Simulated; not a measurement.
# Changed inputs in constrained RPA: RbFeCl3 (cubic perovskite) (Pm-3m)

Wanted: the sensitivity and cost of U and J for RbFeCl3 (cubic perovskite) (Pm-3m).

Program: an electronic-structure code. Level of theory: constrained RPA on LDA, plane waves, PAW. Results are calculated unless marked as measured.

The structure was built from a prototype and need not be the compound's stable phase.

## Step 1: The structure

Symmetry: Pm-3m, No. 221, cubic system. The conventional cell has a = 4.608 Å, b = 4.608 Å, c = 4.608 Å, α = 90.00°, β = 90.00°, γ = 90.00°. Nearest to Rb lie 12 Cl at 3.26 Å. Nearest to Fe lie 6 Cl at 2.30 Å. Cl has 2 Fe at 2.30 Å and 4 Rb at 3.26 Å nearest. Farther neighbours and most contacts between anions are not listed.

Coordinates:

```cif
data_structure
_symmetry_space_group_name_H-M 'P 1'
_symmetry_Int_Tables_number 1
_cell_length_a 4.6078
_cell_length_b 4.6078
_cell_length_c 4.6078
_cell_angle_alpha 90.000
_cell_angle_beta 90.000
_cell_angle_gamma 90.000
_cell_volume 97.83
loop_
_atom_site_label
_atom_site_type_symbol
_atom_site_fract_x
_atom_site_fract_y
_atom_site_fract_z
_atom_site_occupancy
Rb1 Rb 0.00000 0.00000 0.00000 1
Fe2 Fe 0.50000 0.50000 0.50000 1
Cl3 Cl 0.50000 0.50000 0.00000 1
Cl4 Cl 0.50000 0.00000 0.50000 1
Cl5 Cl 0.00000 0.50000 0.50000 1
```

The structure was relaxed with LDA. The structure type comes from a generator and need not be one that this composition takes. The structure was generated from a model, not taken from a measurement. The runs that relaxed it are not among those shown. The program's search for lower electronic states was switched off, so nothing shows that the state found is the lowest. The default PAW set here is soft_2. Its files were made with PBE.

## Step 2: Base: Fe d, bands v3 to c2, 4×4×4 mesh, medium accuracy

Constrained RPA screens the interaction with every transition except those inside the target bands, which a later many-body model would treat itself.

Input file input.yaml:

```yaml
crystal:
  lattice:
    - [0.0, -4.60782608, 0.0]
    - [0.0, 0.0, 4.60782608]
    - [-4.60782608, 0.0, 0.0]
  atoms:
    - { symbol: Rb, position: [0.0, 0.0, 0.0] }
    - { symbol: Fe, position: [0.5, 0.5, 0.5] }
    - { symbol: Cl, position: [0.5, 0.5, 0.0] }
    - { symbol: Cl, position: [0.5, 0.0, 0.5] }
    - { symbol: Cl, position: [0.0, 0.5, 0.5] }
kpoints:
  mp_grid: { grid: [6, 6, 6] }
hamiltonian:
  xc: lda
scf:
  occupations: { method: gaussian, width: 0.08 }
  n_extra_bands: 19
  max_iter: 150
  lower_state_search: "off"
output:
  crpa:
    kmesh: [4, 4, 4]
    target_bands: [v3, c2]
    projections: [{ species: Fe, l: d, shell: 3 }]
  local_orbitals:
    kmesh: [8, 8, 8]
    orbitals: [{ species: Fe, l: d, shell: 3 }]
    window: { bands: [v3, c2] }
    seedname: lo
```

Launch:

```console
$ dft run input.yaml --threads 4 --pin off --max-ram 9216MiB --backend cpu --events-out ev --progress --plain --runs-dir out
```

Numbers of over 12 decimals in the logs are rounded to 6 here.

Output:

```text
scf.n_extra_bands = 19 over 23 filled bands (N_el = 46.0): the run solves 42 bands
Engine: dft, x86_64-unknown-linux-gnu
Pseudopotentials: kind: paw
Pseudopotential: Rb, paw, valence charge 9, recommended cutoff 420 eV (normal), Rb.paw
Pseudopotential: Fe, paw, valence charge 16, recommended cutoff 420 eV (normal), Fe.paw
Pseudopotential: Cl, paw, valence charge 7, recommended cutoff 420 eV (normal), Cl.paw
Functional definition: SPW92
  exchange = slater_x
  correlation = pw_c
Crystal: 5 atoms, lattice volume = 97.834 Å³
Basis set: ecut = 420 eV, 1935 PW (Γ)
Bands: 42, of which v1, the nominal top of the filled ones, is band 23 counted from 1 (22 counted from 0)
Symmetry: 48 space group operations
Space group: Pm-3m (ITA 221), of the structure as read, at distance tolerance 4.6e-5 Å
k-points: 20 of 216
Non-local potential: Rb, projectors of the file, l = 0: 3, l = 1: 2, l = 2: 2
Non-local potential: Fe, projectors of the file, l = 0: 3, l = 1: 2, l = 2: 3, l = 3: 1
Non-local potential: Cl, projectors of the file, l = 0: 2, l = 1: 2, l = 2: 2
PAW form: soft (Blöchl's): semilocal exchange-correlation on the pseudo side does not see the compensation charge
PAW frozen core: Rb, regenerated for the run's functional, and the local potential with it (the file was generated under x = pbe(κ = 0.804, μ = 0.219515), c = pbe(β = 0.066725))
PAW frozen core: Fe, regenerated for the run's functional, and the local potential with it (the file was generated under x = pbe(κ = 0.804, μ = 0.219515), c = pbe(β = 0.066725))
PAW frozen core: Cl, regenerated for the run's functional, and the local potential with it (the file was generated under x = pbe(κ = 0.804, μ = 0.219515), c = pbe(β = 0.066725))
PAW one-centre angular grid: Rb, 110 points (default); XC on 64 Gauss nodes
PAW one-centre angular grid: Fe, 590 points (default); XC on 64 Gauss nodes
PAW one-centre angular grid: Cl, 110 points (default); XC on 64 Gauss nodes
Initial density: superposition of atomic densities (neutral atoms: chi_scale 0, normalization atom), corrected by the library's trained network
Initial wavefunctions: pseudopotential atomic-orbital guess
Functional: x = slater, c = lda
SCF iter   1: F=—  HF=-10727.943804 eV  |F-HF|=—  |Δ(HF+E_count)|=         —  Δρ=9.36e-3  dr2=6.84e-2  ethr=1.77e-3  ⟨swp⟩=5.7  Hψ=3823  notcnv=0  defer=145
preconditioner: auto → LDOS  [metal: Δε(μ)=0.023 eV  Ē_g=14.797 eV  σ=0.080 eV  W_gap=0.16  n_scr=26 (ndim 8)  ℏωp=22.5 eV  f_vac=0.012  D(μ)=10.86/eV (n_scr^D=146)  β→1.0]
SCF iter   2: F=—  HF=-10727.929808 eV  |F-HF|=—  |Δ(HF+E_count)|=   1.40e-2  Δρ=5.32e-3  dr2=1.89e-2  ethr=1.49e-4  ⟨swp⟩=2.3  Hψ=1421  notcnv=0  defer=202
[...]
NSCF: frozen V_eff on 38 k-points
NSCF: frozen V_eff on 10 k-points
[...]
cRPA screening: q 1/64
cRPA screening: q 2/64
cRPA screening: q 8/64 (q-point 3)
cRPA screening: q 11/64 (q-point 6)
cRPA screening: q 23/64 (q-point 7)
cRPA screening: q 35/64 (q-point 11)
cRPA screening: q 38/64 (q-point 22)
cRPA screening: q 46/64 (q-point 23)
cRPA screening: q 58/64 (q-point 27)
cRPA screening: q 64/64 (q-point 43)
SCF converged after 8 iterations
Free energy (F): -10727.926055 eV
Harris-Foulkes:  -10727.926055 eV  (|F-HF|=3.22e-8)
Internal energy: -10727.892563 eV  (E = F + TS)
E sigma→0 (E₀):  -10727.909309 eV
Entropy (-TS):   -0.033492 eV (-6.698 meV/atom)
Fermi energy:    7.745538 eV
--- Per-component energies (eV) ---
  E_band       = -413.064910
  E_kinetic    = 1032.879060
  E_local      = -4581.786628  (includes V_loc(G=0)·N_el)
  E_nonlocal   = 495.821389
  E_hartree    = 1814.778737
  E_xc         = -565.282530
  E_vxc        = -654.091227  (∫ρ·V_xc dr)
  E_paw        = -5706.551783  (= ΣΔE_a)
  E_vpaw       = -335.453939  (= ΣTr[D̂ρ^β])
  E_aug_tail   = 0.001101  (compensation charges beyond the density's cutoff)
  E_ewald      = -3218.996179
  E_core_change = 1.244270  (= ΣΔE_core)
  E_smearing   = -0.033492  (= −TS)
  E_closure    = -0.000000  (closes the sum)
  Σ components = -10727.926055   (vs F -10727.926055, Δ=0.00e0)
--- Band table (eV; the first three rows and the last of 20) ---
  k-point 0: bands = [... 19 lower, 5.4177, 6.6546, 6.6546, 6.6546, 7.1589, 7.1589, 11.1260, 12.0877, ... 15 higher]
  k-point 1: bands = [... 19 lower, 5.2458, 6.6629, 7.0014, 7.0014, 7.1620, 7.5826, 11.5932, 12.4270, ... 15 higher]
  k-point 2: bands = [... 19 lower, 5.0601, 6.6796, 7.1670, 7.4930, 7.4930, 8.0328, 12.8488, 13.3767, ... 15 higher]
  k-point 19: bands = [... 19 lower, 5.8407, 7.9094, 7.9094, 7.9094, 10.1804, 10.1804, 12.9139, 13.0448, ... 15 higher]
--- cRPA (band scheme, projected local orbitals): target bands 21..25 (1-based), 5 Wannier function(s), 4×4×4 mesh, 50 bands' worth read of 55 solved, ecut_chi 136.0 eV, v(q+G=0) probe_charge, pair densities all_electron ---
  bands read: the sum over 50 bands ends inside a degenerate multiplet in 12 slots, whose members it reads at an even weight; the widest, k=2: bands 50 to 51 (counted from 1) at 1/2 each
  χ-basis size per q: N_G = 336..365
  window electrons = 6.0000, filled by tetrahedron_uncorrected; constrained ε̄⁻¹(q = 0, 0) head = 0.269539; min gauge Gram eig = 0.5843
  Kanamori averages over each shell's own Wannier functions (sites counted from 0, functions from 1):
    Site 1, 3D, 5 of 5 d orbitals (Wannier functions 1, 2, 3, 4, 5; wannier90's mr 1, 2, 3, 4, 5):
      screened: U = 4.1581 eV, U' = 3.2148 eV, J = 0.4632 eV
      screened d-shell averages: U_bar = F0 = 3.4035 eV, J_bar = 0.6518 eV
      screened, to within: U = 4.3e-3 eV, U' = 4.3e-3 eV, J = 6.1e-4 eV
      screened d-shell averages, to within: U_bar = 3.3e-3 eV, J_bar = 8.5e-4 eV
      bare: V = 18.1802 eV, V' = 16.9412 eV, J = 0.5901 eV
      bare d-shell averages: V_bar = F0 = 17.1890 eV, J_bar = 0.8379 eV
  Hermiticity witness max|P − P†| over intra, direct and exchange elements: 1.24e-14 eV (screened), 2.16e-19 eV (bare)
  Reality witness max|Im| over intra, direct and exchange elements: 1.67e-17 eV (screened), 8.05e-17 eV (bare)
```

The job ended after 2.1 min (4 threads of Intel Xeon Platinum 8259CL at 2.50GHz (Skylake/Cascade Lake), shared host; peak memory 0.82 GiB).

The column dr2 measures how far the density is from self-consistency, as an energy; F and HF (Harris–Foulkes) agree once it is small.

This step gave:

```
U                                                 : 4.158 eV
U prime (inter-orbital)                           : 3.215 eV
J                                                 : 0.4632 eV
bare V                                            : 18.18 eV
bare J                                            : 0.5901 eV
stated bound on U                                 : 0.004242 eV
U over bare V                                     : 0.2287
electrons in the window                           : 6.000
head of the constrained inverse dielectric matrix : 0.2695
least eigenvalue of the projection's overlap      : 0.5843
target functions                                  : 5
bands in the sums                                 : 50
r.m.s. miss of the model bands                    : 7.35e-4 eV
width of the target bands                         : 3.526 eV
weight of the projected orbitals in the window    : 0.8122
```

On the Fe d shell, screening brings the on-site interaction from 18.2 eV down to U = 4.16 eV.

## Step 3: Changed: 2×2×2 mesh

Edit input.yaml of step 2 so:

```diff
@@ -22,9 +22,4 @@
   crpa:
-    kmesh: [4, 4, 4]
+    kmesh: [2, 2, 2]
     target_bands: [v3, c2]
     projections: [{ species: Fe, l: d, shell: 3 }]
-  local_orbitals:
-    kmesh: [8, 8, 8]
-    orbitals: [{ species: Fe, l: d, shell: 3 }]
-    window: { bands: [v3, c2] }
-    seedname: lo
```

Output:

```text
[...]
Crystal: 5 atoms, lattice volume = 97.834 Å³
Basis set: ecut = 420 eV, 1935 PW (Γ)
Bands: 42, of which v1, the nominal top of the filled ones, is band 23 counted from 1 (22 counted from 0)
Symmetry: 48 space group operations
[...]
k-points: 20 of 216
[...]
SCF iter   1: F=—  HF=-10727.943804 eV  |F-HF|=—  |Δ(HF+E_count)|=         —  Δρ=9.36e-3  dr2=6.84e-2  ethr=1.77e-3  ⟨swp⟩=5.7  Hψ=3823  notcnv=0  defer=145
[...]
SCF iter   8: F=-10727.926055 eV  HF=-10727.926055 eV  |F-HF|=3.22e-8  |Δ(HF+E_count)|=   2.99e-7  Δρ=4.52e-6  dr2=4.62e-8  ethr=2.17e-10  ⟨swp⟩=9.3  Hψ=4232  notcnv=0
SCF 1 converged in 8 iterations: F = -10727.926055 eV  dr2 = 4.62e-8
[...]
NSCF: frozen V_eff on 4 k-points
[...]
cRPA screening: q 1/8
cRPA screening: q 2/8
cRPA screening: q 5/8 (q-point 4)
cRPA screening: q 8/8
SCF converged after 8 iterations
Free energy (F): -10727.926055 eV
[...]
Internal energy: -10727.892563 eV  (E = F + TS)
E sigma→0 (E₀):  -10727.909309 eV
Entropy (-TS):   -0.033492 eV (-6.698 meV/atom)
Fermi energy:    7.745538 eV
[...]
--- Band table (eV; the first three rows and the last of 20) ---
  k-point 0: bands = [... 19 lower, 5.4177, 6.6546, 6.6546, 6.6546, 7.1589, 7.1589, 11.1260, 12.0877, ... 15 higher]
  k-point 1: bands = [... 19 lower, 5.2458, 6.6629, 7.0014, 7.0014, 7.1620, 7.5826, 11.5932, 12.4270, ... 15 higher]
  k-point 2: bands = [... 19 lower, 5.0601, 6.6796, 7.1670, 7.4930, 7.4930, 8.0328, 12.8488, 13.3767, ... 15 higher]
  k-point 19: bands = [... 19 lower, 5.8407, 7.9094, 7.9094, 7.9094, 10.1804, 10.1804, 12.9139, 13.0448, ... 15 higher]
[...]
χ-basis size per q: N_G = 336..365
[...]
screened: U = 4.8009 eV, U' = 3.7958 eV, J = 0.4914 eV
      screened d-shell averages: U_bar = F0 = 3.9968 eV, J_bar = 0.6924 eV
      screened, to within: U = 1.3e-2 eV, U' = 1.3e-2 eV, J = 7.5e-4 eV
      screened d-shell averages, to within: U_bar = 1.1e-2 eV, J_bar = 1.1e-3 eV
      bare: V = 19.0625 eV, V' = 17.7757 eV, J = 0.6214 eV
      bare d-shell averages: V_bar = F0 = 18.0331 eV, J_bar = 0.8788 eV
[...]
```

The job ended after 16 s (4 threads; peak memory 0.68 GiB; 53 s of CPU time).

Numbers from this step:

* U: 4.801 eV
* U prime (inter-orbital): 3.796 eV
* J: 0.4914 eV
* bare V: 19.06 eV
* bare J: 0.6214 eV
* stated bound on U: 0.01221 eV
* U over bare V: 0.2519
* electrons in the window: 6.000
* head of the constrained inverse dielectric matrix: 0.2502
* least eigenvalue of the projection's overlap: 0.5843
* target functions: 5
* bands in the sums: 50
* width of the target bands: 3.526 eV
* weight of the projected orbitals in the window: 0.8122

On the Fe d shell, screening brings the on-site interaction from 19.1 eV down to U = 4.80 eV.

## Step 4: Changed: sums over states on smooth products

Edit input.yaml of step 3 so:

```diff
@@ -22,4 +22,8 @@
   crpa:
-    kmesh: [2, 2, 2]
+    kmesh: [4, 4, 4]
     target_bands: [v3, c2]
     projections: [{ species: Fe, l: d, shell: 3 }]
+    accuracy: sum_over_states
+    pair_densities: pseudo
+    n_empty_bands: 46
+    ecut_chi: 136
```

Output:

```text
[...]
Crystal: 5 atoms, lattice volume = 97.834 Å³
Basis set: ecut = 420 eV, 1935 PW (Γ)
Bands: 42, of which v1, the nominal top of the filled ones, is band 23 counted from 1 (22 counted from 0)
Symmetry: 48 space group operations
[...]
k-points: 20 of 216
[...]
χ-basis size per q: N_G = 336..365
[...]
U and J over all bands: no bound (output.crpa.accuracy: sum_over_states); those below are of the sums over the bands read on the sphere of ecut_chi alone
[...]
screened: U = 4.5961 eV, U' = 3.4370 eV, J = 0.5639 eV
      screened d-shell averages: U_bar = F0 = 3.6689 eV, J_bar = 0.7957 eV
      bare: V = 18.1802 eV, V' = 16.9412 eV, J = 0.5901 eV
      bare d-shell averages: V_bar = F0 = 17.1890 eV, J_bar = 0.8379 eV
[...]
[key lines of the parts left out:]
SCF converged after 8 iterations
Free energy (F): -10727.926055 eV
Fermi energy:    7.745538 eV
```

It took 8.9 s on 4 threads; peak memory 0.61 GiB.

This variant gives U = 4.60 eV against 4.16 eV. It is a finite sum over empty states with no bound on its error and stays out of the table below.

## Step 5: Changed: smooth pair densities

Edit input.yaml of step 4 so:

```diff
@@ -25,5 +25,2 @@
     projections: [{ species: Fe, l: d, shell: 3 }]
-    accuracy: sum_over_states
     pair_densities: pseudo
-    n_empty_bands: 46
-    ecut_chi: 136
```

Output:

```text
[...]
Crystal: 5 atoms, lattice volume = 97.834 Å³
Basis set: ecut = 420 eV, 1935 PW (Γ)
Bands: 42, of which v1, the nominal top of the filled ones, is band 23 counted from 1 (22 counted from 0)
Symmetry: 48 space group operations
[...]
k-points: 20 of 216
[...]
screened, to within: U = 3.1e-3 eV, U' = 3.1e-3 eV, J = 1.7e-4 eV
      screened d-shell averages, to within: U_bar = 2.8e-3 eV, J_bar = 2.4e-4 eV
      screened, sum over states alone: U = 4.7107 eV, U' = 3.5468 eV, J = 0.5663 eV
      screened d-shell averages, sum over states alone: U_bar = F0 = 3.7796 eV, J_bar = 0.7990 eV
      bare: V = 18.1802 eV, V' = 16.9412 eV, J = 0.5901 eV
      bare d-shell averages: V_bar = F0 = 17.1890 eV, J_bar = 0.8379 eV
[...]
[key lines of the parts left out:]
SCF converged after 8 iterations
Free energy (F): -10727.926055 eV
Fermi energy:    7.745538 eV
```

Run time: 1.9 min. Hardware: 4 threads; peak memory 0.72 GiB; 6.9 min of CPU time.

This step gave:

* U: 4.204 eV
* U prime (inter-orbital): 3.205 eV
* J: 0.4916 eV
* bare V: 18.18 eV
* bare J: 0.5901 eV
* stated bound on U: 0.003005 eV
* U over bare V: 0.2312
* electrons in the window: 6.000
* head of the constrained inverse dielectric matrix: 0.2697
* least eigenvalue of the projection's overlap: 0.5843
* target functions: 5
* bands in the sums: 50
* width of the target bands: 3.526 eV
* weight of the projected orbitals in the window: 0.8122

On the Fe d shell, screening brings the on-site interaction from 18.2 eV down to U = 4.20 eV.

[end of part 1 of 2]

[Paths, hosts, dates, memory and timing lines, banners, echoed tables and standing remarks are left out of the program output.]

[Logs are printed without paths, hosts, clocks, repeated set-up lines and the standing remarks that a program may print on its own settings, such as how far it seeks lower states.]

[Runs of the session that timed out or met a known fault of the program may be left out.]

[Hosts, paths, dates, database ids (printed as entryN), source tags and the programs' standing remarks are cut or masked in the printed files.]
